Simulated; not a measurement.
Records of electronic-structure calculations.

### Ti2CO2 MXene bilayer (AB) in a perpendicular field

The cell holds 10 atoms: 4 O, 4 Ti and 2 C. Cell: a = 3.014 Å, b = 3.014 Å, c = 29.874 Å, α = 90.0°, β = 90.0°, γ = 120.0°. Regions: layer 1: Ti2CO2 MXene, 5 atoms (2 O, 2 Ti and 1 C); layer 2: Ti2CO2 MXene, 5 atoms (2 O, 2 Ti and 1 C). Vacuum lies along c.

| Item | Value |
| --- | --- |
| method | plane-wave DFT, r2SCAN-D4, built-in PAW (set soft_1); PAW set soft_1 (and 1 further level or step) |
| program | unnamed code |
| settings of one run | cutoff 500 eV, 18×18×1 k-mesh, smearing width 0.05 eV, 2 layers, stack Ti2CO2 MXene bilayer (AB), PAW set soft 1 |
| cost | 9 runs, 8.2 min in all on 4 threads of Arm Neoverse V2, shared host (the runs of this entry) |
| notes | The program’s warnings: xc potential rough in thin density. Semilocal functionals give gaps that are too small, and excitons are not included. The MXene’s terminations sit over the metal atoms of its far layer; the site over carbon or nitrogen, which some compounds prefer, was not run. |
| gap without field | 0.517 eV |
| ionisation energy, upper face | 5.93 eV |
| electron affinity, upper face | 5.41 eV |
| equivalent conductor thickness, atoms held | 11.0 Å |

The induced dipole equals that of a perfect conductor 10.97 Å thick, while the outer atoms lie 11.87 Å apart; an out-of-plane ε follows only once a thickness t is chosen, by 1 − 1/ε = 10.97 Å / t. The gap goes from 0.52 eV to 0.19 eV at -0.25 V/Å.

[Hosts, paths, dates, database ids (printed as entryN), source tags and the programs' standing remarks are cut or masked in the printed files.]

[Maps of the electrostatic potential energy from the program leave out the sawtooth potential of an applied field or a dipole correction, so their vacuum need not be flat; planar profiles and work functions include it.]
